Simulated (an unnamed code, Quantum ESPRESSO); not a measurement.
## W (001), bcc: a film clamped to its substrate

A thin film takes the in-plane lattice of its substrate and is free along the normal. How do the free axis and the stress follow the misfit? The strained cell has c along the film normal; unstrained it is a = 3.1347 Å, b = 3.1347 Å, c = 3.1347 Å, α = 90.00°, β = 90.00°, γ = 90.00°, with 2 atoms.

Calculated with Quantum ESPRESSO 7.5, LDA, GBRV 1.5 ultrasoft potentials, cutoff 680 eV, Fermi–Dirac smearing 0.05 eV, k-mesh 14×14×14, no spin polarisation, no spin-orbit coupling.

Relaxed positions at −3 %:

```csv
atom,x,y,z
W,0.0000,0.0000,0.0000
W,0.5000,0.5000,0.5000
```

```csv
ε∥ (%),a (Å),c (Å),ε⊥ (%),"σ (GPa, tension positive)"
−3,3.0407,3.2194,2.702,−19.50
−1,3.1033,3.1630,0.903,−6.10
1,3.1660,3.1107,−0.764,5.72
2,3.1974,3.0890,−1.459,11.51
3,3.2287,3.0674,−2.148,16.77
```

**Question.** A film of this kind shows the reflection with d = c/2 at 2θ = 57.750° (Cu Kα1, λ = 1.5406 Å). What are its in-plane strain and stress?

Least squares with y = y0 + y1 ε + y2 ε² (ε in %) gives ε⊥ = 0.047 + (−0.8098) ε + (0.0258) ε² and σ = −0.03 + (6.037) ε + (−0.148) ε² GPa. The linear terms put the ratio of free to applied strain at −0.810 and the biaxial modulus at 604 GPa.

Bragg's law gives c = 2λ/(2 sin θ) = 3.1903 Å, so ε⊥ = 1.774 %. Solving the quadratic for the root near zero gives ε∥ = −2.00 % and σ = −12.72 GPa. The run was made at −2 % and its stress is −12.66 GPa.

For a cubic crystal strained in (001), ε⊥/ε∥ = −R with R = 2C12/C11, the modulus is C11 + C12 − 2C12²/C11 = C11(1 + R/2 − R²/2), so C11 = 561 GPa and C12 = 227 GPa.

The negative ε² term means that the crystal stiffens in compression and softens in tension.

The same fit over all rows at other levels or in other programs gives the strain ratio = −0.801 with PBEsol (Quantum ESPRESSO, PseudoDojo), −0.802 with PBEsol (Quantum ESPRESSO, GBRV) and −0.802 with PBEsol (unnamed code).

Measured cost of this study's runs, whether or not they are used above (cell relaxation, W), on shared hosts:

| program | level | atoms | k-mesh | cutoff | hardware | runs | wall time |
| --- | --- | --- | --- | --- | --- | --- | --- |
| unnamed code | PBEsol | 1 | 19×19×19 | 600 eV | 4 threads of Arm Neoverse V2 | 1 | 4.5 s |
| unnamed code | PBEsol | 2 | 14×14×14 | 600 eV | 4 threads of Arm Neoverse V2 | 7 | 9.3 to 12 s each |

[Logs are printed without paths, hosts, clocks, repeated set-up lines and the standing remarks that a program may print on its own settings, such as how far it seeks lower states.]
